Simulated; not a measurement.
# 2H-WSSe bilayer (2H stacking) in a perpendicular field, part 2 of 2

Wanted: the out-of-plane response of the 2H-WSSe bilayer (2H stacking). A positive field points along +c.

Plane-wave DFT, PBE-D3(BJ), built-in PAW.

So far. Step 2 (Relaxing the slab): The lattice constant a goes from 3.250 to 3.218 Å.

## 3. Single point, field 0, start network

A sawtooth potential applies the field, turning back in the middle of the vacuum. With the dipole correction the typed value is the field outside the slab. The induced dipole is small, so the SCF threshold is tight.

The cell differs from the one that the last finished run ended in (c 51.560 → 27.501 Å).

Contents of input.yaml:

```yaml
crystal:
  lattice:
    - [3.2182606863, 0.0, 0.0]
    - [-1.6091303431, 2.7870955103, 0.0]
    - [0.0, 0.0, 27.5011808588]
  atoms:
    - { symbol: Se, position: [0.3333333333, 0.6666666667, 0.3272586747] }
    - { symbol: W, position: [0.0, 0.0, 0.3897564216] }
    - { symbol: S, position: [0.3333333333, 0.6666666667, 0.445814528] }
    - { symbol: Se, position: [0.0, 0.0, 0.5541516262] }
    - { symbol: W, position: [0.3333333333, 0.6666666667, 0.6166192416] }
    - { symbol: S, position: [0.0, 0.0, 0.6727413253] }
kpoints:
  mp_grid: { grid: [18, 18, 1] }
  band_path:
    path: [[0, 0, 0], [0.5, 0, 0], [0.33333333, 0.33333333, 0], [0, 0, 0]]
    npoints: 16
hamiltonian:
  xc: pbe
  dispersion: d3bj
scf:
  occupations: { method: fermi_dirac, width: 0.02585 }
  convergence: { dr2_threshold: 1.0e-10 }
efield:
  axis: 3
  dipole_correction: true
  ramp_position: 0.97
  ramp_width: 0.06
  amplitude: 0
output:
  dos: { projected: true, e_range: [-6, 5] }
  write_potential: true
  write_density: true
  volumetric_format: npy
  elf: true
```

Command:

```bash
$ dft run input.yaml --threads 2 --pin off --max-ram 3072MiB --backend cpu --events-out ev --progress --plain --runs-dir out
```

Numbers of over 12 decimals in the logs are rounded to 6 here.

Output:

```text
[...]
Crystal: 6 atoms, lattice volume = 246.675 Å³
Basis set: ecut = 420 eV, 4915 PW (Γ)
Bands: 44, of which v1, the nominal top of the filled ones, is band 36 counted from 1 (35 counted from 0)
Symmetry: 6 space group operations
[...]
k-points: 37 of 324 (time reversal used)
[...]
SCF iter   1: F=—  HF=-33518.275468 eV  |F-HF|=—  |Δ(HF+E_count)|=         —  Δρ=3.84e-3  dr2=1.09e-1  ethr=1.77e-3  p=-0.079 e·Å  D=-5.77e-2 V/Å  ΔV_dip=1.59 eV  dr2_dipole=1.40e-2  V_vac-E_F(+/−)=5.30/3.72 eV  ⟨swp⟩=10.2  Hψ=7513  notcnv=0  defer=6
efield: sawtooth ramp at fractional position 0.9700 (set: `efield.ramp_position`, or a place that a band, a saddle search or an elastic batch's reference lends), width 0.0600; the density the first Hamiltonian is built on has a dipole p = -0.079 e·Å; the dipole correction subtracts the counter field D = -5.77e-2 V/Å, which shifts the + side's vacuum level by +1.59 eV against the − side's; the planar-averaged density in the ramp window peaks in size at 2.8e-5 e/Å³
[...]
SCF iter   2: F=—  HF=-33518.276355 eV  |F-HF|=—  |Δ(HF+E_count)|=   8.86e-4  Δρ=2.36e-3  dr2=5.47e-2  ethr=1.51e-4  p=-0.050 e·Å  D=-3.69e-2 V/Å  ΔV_dip=1.02 eV  dr2_dipole=1.57e-2  V_vac-E_F(+/−)=5.10/4.09 eV  ⟨swp⟩=3.2  Hψ=2843  notcnv=0  defer=82
[...]
SCF iter  14: F=-33518.274442 eV  HF=-33518.274442 eV  |F-HF|=1.46e-11  |Δ(HF+E_count)|=  8.00e-11  Δρ=6.86e-8  dr2=1.70e-11  ethr=1.00e-12  p=-0.069 e·Å  D=-5.04e-2 V/Å  ΔV_dip=1.39 eV  dr2_dipole=1.15e-12  V_vac-E_F(+/−)=5.19/3.80 eV  ⟨swp⟩=10.0  Hψ=4357  notcnv=0
SCF 1 converged in 14 iterations: F = -33518.274442 eV  dr2 = 1.70e-11
[...]
NSCF: frozen V_eff on 49 k-points
efield: sawtooth ramp at fractional position 0.9700 (kept from the solve that this one continues, or follows in the run), width 0.0600; the density the first Hamiltonian is built on has a dipole p = -0.069 e·Å; the dipole correction subtracts the counter field D = -5.04e-2 V/Å, which shifts the + side's vacuum level by +1.39 eV against the − side's; the planar-averaged density in the ramp window peaks in size at 1.1e-5 e/Å³
WARN: The output density's exchange-correlation potential varies sharply where the density is thin. Do not read a vacuum level from v_tot or v_xc, or from such a field of the output density. On a cell that repeats whose density bears no net charge and no dipole along the vacuum's axis use v_es (v_loc + v_h of the components); under efield.dipole_correction with no amplitude use v_es + v_field, which holds any externa [...]
SCF converged after 14 iterations
Free energy (F): -33518.274442 eV
[...]
Internal energy: -33518.274442 eV  (E = F + TS)
E sigma→0 (E₀):  -33518.274442 eV
Fermi energy:    3.495368 eV
Dipole field:    D = -0.050366 V/Å  (p = -0.068659 e·Å, saw-weighted, corrected)
Work function:   Φ+ = 5.1893 eV   Φ− = 3.8042 eV
Levels:          The Fermi level and band energies are counted from a zero that moves with the ramp; work functions are not
[...]
--- Band table (eV; the first three rows and the last of 37) ---
  k-point 0: bands = [... 32 lower, 1.7061, 1.7061, 2.3199, 3.0104, 5.2263, 5.2263, 5.4903, 5.4903, ... 4 higher]
  k-point 1: bands = [... 32 lower, 1.6327, 1.6648, 2.3301, 2.9531, 5.1771, 5.2729, 5.2937, 5.4754, ... 4 higher]
  k-point 2: bands = [... 32 lower, 1.4526, 1.5794, 2.2730, 2.7835, 4.8614, 5.1273, 5.2051, 5.5962, ... 4 higher]
  k-point 36: bands = [... 32 lower, 0.0207, 0.5499, 2.2574, 2.9064, 4.0941, 4.7450, 5.1686, 6.0518, ... 4 higher]
```

It took 79 s on 2 threads of Arm Neoverse N1, shared host; peak memory 0.73 GiB; 2.6 min of CPU time.

In the SCF lines HF is the Harris–Foulkes energy and dr2 the Hartree energy of the density residual, in eV; the loop may stop once dr2 is under the threshold and the program's other checks hold. Hψ counts applications of the Hamiltonian.

Numbers from this step:

```yaml
gap_on_the_k_mesh: 1.009 eV
dipole_along_the_normal: -0.06866 e·Å
gap_along_the_path: 1.009 eV
smallest_direct_gap_along_the_path: 1.188 eV
step_between_the_vacuum_levels: 1.385 eV
ionisation_energy_upper_face: 5.674 eV
electron_affinity_upper_face: 4.665 eV
ionisation_energy_lower_face: 4.289 eV
gap_the_smaller_of_path_and_mesh: 1.009 eV
```

Running mean over a fixed 2.7 Å (it still follows the layers) of the planar mean; the ramp of the sawtooth is left out. Table of electron's electrostatic potential energy less the Fermi level by z:

z (Å), electron's electrostatic potential energy less the Fermi level (eV) and a bar from the least value:
```
      3.5        3.8 ############################
      4.0        3.8 ############################
      4.5        3.8 ############################
      5.0        3.8 ############################
      5.5        3.8 ############################
      6.0        3.8 ###########################
      6.5        3.6 ###########################
      7.0        2.8 ##########################
      7.5        1.1 #######################
      8.0       -0.8 ###################
      8.5       -2.8 ################
      9.0       -5.3 ###########
      9.5       -8.8 #####
     10.0      -10.8 #
     10.5      -11.2 #
     11.0      -11.6 
     11.5      -11.3 #
     12.0       -8.4 ######
     12.5       -4.7 ############
     13.0       -2.4 ################
     13.5       -1.3 ##################
     14.0       -0.9 ###################
     14.5       -1.5 ##################
     15.0       -3.4 ###############
     15.5       -6.5 #########
     16.0       -9.5 ####
     16.5      -10.4 ##
     17.0      -10.8 #
     17.5      -11.0 #
     18.0       -9.4 ####
     18.5       -5.7 ###########
     19.0       -2.4 #################
     19.5        0.0 #####################
     20.0        2.5 #########################
     20.5        4.4 #############################
     21.0        5.0 ##############################
     21.5        5.2 ##############################
     22.0        5.2 ##############################
     22.5        5.2 ##############################
     23.0        5.2 ##############################
     23.5        5.2 ##############################
     24.0        5.2 ##############################
```

The density of states has structure finer than the step of the table below, so its rows give means over 0.2 eV, whole bins alone (the curve runs from -6 to 2.3 eV). Peaks (eV: height): -5.45: 10.2, -4.81: 24.9, -4.54: 9.51, -2.80: 14.4, 1.94: 9.80, 2.11: 11.4, 2.24: 13.1.

The density of states by energy, zero at the Fermi level of the run, which the smearing sets inside the gap; means over each step:

```tsv
energy (eV)	density of states (states/eV a cell)
-5.8	5.07
-5.6	2.39
-5.4	5.12
-5.2	2.07
-5.0	4.99
-4.8	7.70
-4.6	5.45
-4.4	4.20
-4.2	3.17
-4.0	5.52
-3.8	5.62
-3.6	3.17
-3.4	5.64
-3.2	5.14
-3.0	4.82
-2.8	6.57
-2.6	5.35
-2.4	4.90
-2.2	4.15
-2.0	5.36
-1.8	4.32
-1.6	2.69
-1.4	3.57
-1.2	3.81
-1.0	1.83
-0.8	1.14
-0.6	0.588
-0.4	0.0127
-0.2	0
0.0	0
0.2	0
0.4	0
0.6	1.34
0.8	2.81
1.0	2.55
1.2	2.60
1.4	7.21
1.6	5.82
1.8	5.97
2.0	6.83
2.2	8.36
```

Projected DOS per atom over height of the atomic layer and energy from the Fermi level. Layers: Se W S Se W S from below.

Ten even steps from '0' (0.00 states/eV) to '9' (2.95 states/eV), each cell a mean:
```
151292
182140
281130
150000
020000
000000
000000
000000
000030
010152
041111
141422
221423
432323
423122
212122
222334
233111
223234
112222
233111
223223
```
Columns: height of the atomic layer (Å) from 9 to 18.5 (not evenly spaced); rows upwards: energy from the Fermi level (eV) from -5.96 to 2.23.

The electronic bands at the labelled points (eV, zero at the Fermi level of the run, which the smearing sets inside the gap):

```tsv
point	band 33	band 34	band 35	band 36	band 37	band 38	band 39	band 40
Γ	-1.79	-1.79	-1.18	-0.48	1.73	1.73	2.00	2.00
halfway	-2.33	-2.13	-2.01	-1.42	0.81	1.31	1.51	1.97
M	-2.19	-2.18	-1.53	-1.51	1.53	1.79	2.18	2.48
halfway	-3.24	-2.76	-1.60	-0.94	1.20	1.84	2.10	2.25
K	-3.47	-2.95	-1.24	-0.59	0.60	1.25	1.67	2.56
halfway	-2.60	-2.01	-1.94	-1.29	0.52	1.22	1.40	1.86
Γ	-1.79	-1.79	-1.18	-0.48	1.73	1.73	2.00	2.00
```

Valence density in the ca plane at fractional y = 0.667, with atoms of Se and S and W within 0.2 Å of it. It is the smooth field of the valence electrons, not physical close to the nuclei.

Values in e/Å³, 5 rows by 16 columns, each cell a mean:
```
 0  0  0  0  0  0  0  0  0  1  0  0  0  1  0  0
 0  0  0  0  0  0  0  0  0  0  0  0  0  0  0  1
 0  0  0  0  0  0  1  8  0  0  1  1  0  0  1  4
 0  0  0  0  0  0  2 15  1  1  1  1  0  0  2  4
 0  0  0  0  0  0  0  1  0  0  1  0  0  0  1  1
```
Columns run along c (16.0 Å, from fractional 0.07 to 0.65 of the cell), rows up along a (3.2 Å). Atoms in or near the plane, at fractional coordinates: Se at (0.33, 0.33), S at (0.45, 0.33), W at (0.62, 0.33).

Electrostatic potential energy in the ca plane at fractional y = 0.667, with atoms of Se and S and W within 0.2 Å of it. With pseudopotentials it is smooth inside the atoms' cores, unlike the true potential.

Ten even steps from '0' (-41 eV) to '9' (8 eV), each cell a mean:
```
99999999999999999999988655789999999876788888
99999999999999999999988655789999999876788888
99999999999999999987778777788889999988887667
99999999999999999855557888863358999999873102
99999999999999999756755888721216999999850000
99999999999999999657755888721216999999850000
99999999999999999855546888852247999999862001
99999999999999999986678777787789999988887556
```
Columns run along c (16.0 Å, from fractional 0.07 to 0.65 of the cell; values clipped at the 3rd and 97th percentile), rows up along a (3.2 Å). Atoms in or near the plane, at fractional coordinates: Se at (0.33, 0.33), S at (0.45, 0.33), W at (0.62, 0.33).

ELF in the ca plane at fractional y = 0.667, with atoms of Se and S and W within 0.2 Å of it. It is the smooth field of the valence electrons, not physical close to the nuclei.

Ten even steps from '0' (0.00) to '9' (0.93), each cell a mean:
```
00000000000000000123332233123321015777764334
00000000000000000112331233122210015777764334
00000000000000024567764222357764103566642222
00000000000001368887777422588898500234424664
00000000000002579985356423673389810012236547
00000000000002579984256423662289810012237437
00000000000001368987677422687799600134425665
00000000000000125777775322368876202566642332
```
Columns run along c (16.0 Å, from fractional 0.07 to 0.65 of the cell), rows up along a (3.2 Å). Atoms in or near the plane, at fractional coordinates: Se at (0.33, 0.33), S at (0.45, 0.33), W at (0.62, 0.33).

The gap is 1.01 eV, with the valence edge 5.67 eV and the conduction edge 4.66 eV under the upper vacuum level. Spin-orbit coupling, left out in this run, matters for the bands of elements this heavy.

## 4. Atoms held, field 0.1 V/Å

input.yaml, as its differences from that of step 3:

```diff
@@ -26,7 +26,6 @@
   dipole_correction: true
-  ramp_position: 0.97
-  ramp_width: 0.06
-  amplitude: 0
+  ramp_position: 0.9545
+  ramp_width: 0.0855
+  amplitude: 0.1
 output:
-  dos: { projected: true, e_range: [-6, 5] }
   write_potential: true
@@ -34,2 +33 @@
   volumetric_format: npy
-  elf: true
```

Output:

```text
[...]
Crystal: 6 atoms, lattice volume = 246.675 Å³
Basis set: ecut = 420 eV, 4915 PW (Γ)
Bands: 44, of which v1, the nominal top of the filled ones, is band 36 counted from 1 (35 counted from 0)
Symmetry: 6 space group operations
[...]
k-points: 37 of 324 (time reversal used)
[...]
k-point 0: bands = [... 32 lower, 1.7509, 1.7509, 2.3213, 3.0417, 5.1916, 5.1916, 5.4474, 5.4474, ... 4 higher]
  k-point 1: bands = [... 32 lower, 1.6773, 1.7016, 2.3331, 2.9865, 5.1408, 5.2394, 5.2496, 5.4316, ... 4 higher]
  k-point 2: bands = [... 32 lower, 1.4965, 1.6037, 2.2716, 2.8245, 4.8141, 5.0963, 5.1686, 5.5836, ... 4 higher]
  k-point 36: bands = [... 32 lower, 0.0119, 0.5957, 2.2186, 2.9503, 4.0555, 4.7907, 5.1419, 6.0120, ... 4 higher]
[key lines of the parts left out:]
SCF converged after 16 iterations
Free energy (F): -33518.270244 eV
Fermi energy:    3.494102 eV
Dipole field:    D = -0.011217 V/Å  (p = -0.015291 e·Å, saw-weighted, corrected)
```

Wall time 82 s (2 threads); peak memory 0.72 GiB; 2.7 min of CPU time.

The dipole is -0.0153 e·Å, 0.0534 e·Å from its value without field, and the gap 0.943 eV.

## 5. Atoms held, field -0.1 V/Å

input.yaml, as its differences from that of step 4:

```diff
@@ -28,3 +28,3 @@
   ramp_width: 0.0855
-  amplitude: 0.1
+  amplitude: -0.1
 output:
```

Output:

```text
[...]
Crystal: 6 atoms, lattice volume = 246.675 Å³
Basis set: ecut = 420 eV, 4915 PW (Γ)
Bands: 44, of which v1, the nominal top of the filled ones, is band 36 counted from 1 (35 counted from 0)
Symmetry: 6 space group operations
[...]
k-points: 37 of 324 (time reversal used)
[...]
k-point 0: bands = [... 32 lower, 1.6679, 1.6679, 2.3232, 2.9894, 5.2679, 5.2679, 5.5404, 5.5404, ... 4 higher]
  k-point 1: bands = [... 32 lower, 1.5947, 1.6342, 2.3321, 2.9301, 5.2201, 5.3135, 5.3450, 5.5264, ... 4 higher]
  k-point 2: bands = [... 32 lower, 1.4153, 1.5608, 2.2808, 2.7523, 4.9151, 5.1648, 5.2484, 5.5609, ... 4 higher]
  k-point 36: bands = [... 32 lower, 0.0423, 0.5111, 2.3031, 2.8694, 4.1398, 4.7059, 5.2002, 6.0555, ... 4 higher]
[key lines of the parts left out:]
SCF converged after 15 iterations
Free energy (F): -33518.283975 eV
Fermi energy:    3.504410 eV
Dipole field:    D = -0.089483 V/Å  (p = -0.121983 e·Å, saw-weighted, corrected)
```

It took 80 s on 2 threads; peak memory 0.72 GiB; 2.6 min of CPU time.

The dipole is -0.122 e·Å, -0.0533 e·Å from its value without field, and the gap 1.071 eV.

## 6. Atoms held, field 0.2 V/Å

input.yaml, as its differences from that of step 5:

```diff
@@ -28,3 +28,3 @@
   ramp_width: 0.0855
-  amplitude: -0.1
+  amplitude: 0.2
 output:
```

Output:

```text
[...]
Crystal: 6 atoms, lattice volume = 246.675 Å³
Basis set: ecut = 420 eV, 4915 PW (Γ)
Bands: 44, of which v1, the nominal top of the filled ones, is band 36 counted from 1 (35 counted from 0)
Symmetry: 6 space group operations
[...]
k-points: 37 of 324 (time reversal used)
[...]
k-point 0: bands = [... 32 lower, 1.7909, 1.7909, 2.3164, 3.0714, 5.1527, 5.1527, 5.4004, 5.4004, ... 4 higher]
  k-point 1: bands = [... 32 lower, 1.7171, 1.7328, 2.3306, 3.0182, 5.0996, 5.2011, 5.2014, 5.3836, ... 4 higher]
  k-point 2: bands = [... 32 lower, 1.5356, 1.6219, 2.2662, 2.8631, 4.7617, 5.0606, 5.1276, 5.5396, ... 4 higher]
  k-point 36: bands = [... 32 lower, 0.0051, 0.6372, 2.1754, 2.9894, 4.0127, 4.8315, 5.1092, 5.9679, ... 4 higher]
[key lines of the parts left out:]
SCF converged after 16 iterations
Free energy (F): -33518.271385 eV
Fermi energy:    3.489084 eV
Dipole field:    D = 0.027971 V/Å  (p = 0.038130 e·Å, saw-weighted, corrected)
```

Elapsed: 82 s, on 2 threads; peak memory 0.72 GiB; 2.7 min of CPU time.

The dipole is 0.0381 e·Å, 0.107 e·Å from its value without field, and the gap 0.872 eV.

## 7. Atoms held, field 0.3 V/Å

input.yaml, as its differences from that of step 6:

```diff
@@ -26,5 +26,5 @@
   dipole_correction: true
-  ramp_position: 0.9545
-  ramp_width: 0.0855
-  amplitude: 0.2
+  ramp_position: 0.9519
+  ramp_width: 0.0907
+  amplitude: 0.3
 output:
```

Output:

```text
[...]
Crystal: 6 atoms, lattice volume = 246.675 Å³
Basis set: ecut = 420 eV, 4915 PW (Γ)
Bands: 44, of which v1, the nominal top of the filled ones, is band 36 counted from 1 (35 counted from 0)
Symmetry: 6 space group operations
[...]
k-points: 37 of 324 (time reversal used)
[...]
k-point 0: bands = [... 32 lower, 1.8297, 1.8297, 2.3095, 3.1026, 5.1133, 5.1133, 5.3530, 5.3530, ... 4 higher]
  k-point 1: bands = [... 32 lower, 1.7557, 1.7622, 2.3271, 3.0514, 5.0570, 5.1516, 5.1631, 5.3353, ... 4 higher]
  k-point 2: bands = [... 32 lower, 1.5736, 1.6373, 2.2612, 2.9022, 4.7077, 5.0243, 5.0860, 5.4952, ... 4 higher]
  k-point 36: bands = [... 32 lower, 0.0044, 0.6779, 2.1319, 3.0273, 3.9696, 4.8712, 5.0745, 5.9233, ... 4 higher]
[key lines of the parts left out:]
SCF converged after 15 iterations
Free energy (F): -33518.277872 eV
Fermi energy:    3.483975 eV
Dipole field:    D = 0.067205 V/Å  (p = 0.091615 e·Å, saw-weighted, corrected)
```

It took 82 s on 2 threads; peak memory 0.72 GiB.

The dipole is 0.0916 e·Å, 0.160 e·Å from its value without field, and the gap 0.798 eV.

## 8. Response, atoms held

This step: plane-wave DFT, PBE-D3(BJ), built-in PAW; response to a field along the normal, atoms held.

The dipoles give the slope, and the difference of two potentials shows where the field is screened.

Numbers from this step:

```yaml
equivalent_conductor_thickness_p_eps_0ae: 10.76 Å
distance_between_the_outer_atoms: 9.501 Å
```

Dipole of the cell against applied field:

```tsv
applied field (V/Å)	dipole of the cell (e·Å)
-0.100	-0.122
0.000	-0.0687
0.100	-0.0153
0.200	0.0381
0.300	0.0916
```

Local field over the applied field, running mean. From the potentials at -0.1 and 0.1 V/Å; running mean over 2.8 Å. Table of local field over applied field by z:

```tsv
z (Å)	local field over applied field
4.5	0.998
5.0	0.994
5.5	0.982
6.0	0.953
6.5	0.884
7.0	0.764
7.5	0.611
8.0	0.448
8.5	0.287
9.0	0.159
9.5	0.0815
10.0	0.0477
10.5	0.0354
11.0	0.0437
11.5	0.0688
12.0	0.113
12.5	0.176
13.0	0.229
13.5	0.252
14.0	0.247
14.5	0.213
15.0	0.151
15.5	0.0909
16.0	0.0551
16.5	0.0390
17.0	0.0392
17.5	0.0609
18.0	0.106
18.5	0.198
19.0	0.336
19.5	0.497
20.0	0.657
20.5	0.803
21.0	0.910
21.5	0.965
22.0	0.987
22.5	0.996
23.0	0.999
```

Electrons, planar mean, per unit field. Induced electron density against z:

z (Å), induced electron density (e/Å³ per V/Å) and a bar from the least value:
```
        5    0.00002 ############
        6    0.00019 #############
        7    0.00127 ##################
        8    0.00355 ##############################
        9    0.00084 ################
       10   -0.00079 ########
       11    0.00032 #############
       12   -0.00071 ########
       13   -0.00205 #
       14    0.00143 ###################
       15    0.00087 ################
       16   -0.00029 ##########
       17    0.00012 ############
       18   -0.00038 ##########
       19   -0.00208 #
       20   -0.00229 
       21   -0.00037 ##########
       22   -0.00005 ############
       23    0.00000 ############
```

The smaller of the gaps on the path and on the k-mesh, counted as 0 under 0.03 eV. Gap against applied field:

```tsv
applied field (V/Å)	gap (eV)
-0.100	1.07
0.000	1.01
0.100	0.943
0.200	0.872
0.300	0.798
```

By hand: between -0.1 and 0.1 V/Å the dipole changes by 0.1067 e·Å, a slope of 0.5335 e·Å²/V. A perfect conductor of thickness t has p = ε₀AEt, so t = 180.95 × 0.5335 / 8.970 = 10.76 Å (e/ε₀ = 180.95 V·Å, A in Å²).

The induced dipole is that of a conductor 10.76 Å thick.

## 9. Results

- gap without field: 1.01 eV
- ionisation energy, upper face: 5.67 eV
- electron affinity, upper face: 4.66 eV
- step between the vacuum levels: 1.39 eV
- equivalent conductor thickness, atoms held: 10.8 Å

The induced dipole equals that of a perfect conductor 10.76 Å thick, while the outer atoms lie 9.50 Å apart; an out-of-plane ε follows only once a thickness t is chosen, by 1 − 1/ε = 10.76 Å / t. The two faces differ: the vacuum level above lies 1.39 eV higher than the one below. The gap goes from 1.01 eV to 0.80 eV at 0.3 V/Å. With the field reversed the gap is 1.07 eV at -0.1 V/Å. Semilocal functionals give gaps that are too small, and excitons are not included. Spin-orbit coupling is left out, which matters for the bands of elements this heavy.

[Logs are printed without paths, hosts, clocks, repeated set-up lines and the standing remarks that a program may print on its own settings, such as how far it seeks lower states.]

[Hosts, paths, dates, database ids (printed as entryN), source tags and the programs' standing remarks are cut or masked in the printed files.]

[Maps of the electrostatic potential energy from the program leave out the sawtooth potential of an applied field or a dipole correction, so their vacuum need not be flat; planar profiles and work functions include it.]

[The density of states shown here was stored with 400 of the rows of the run's finer table, so its peaks can read low, often by over a quarter, or be missed, and its means over a window can be off by a tenth or more.]
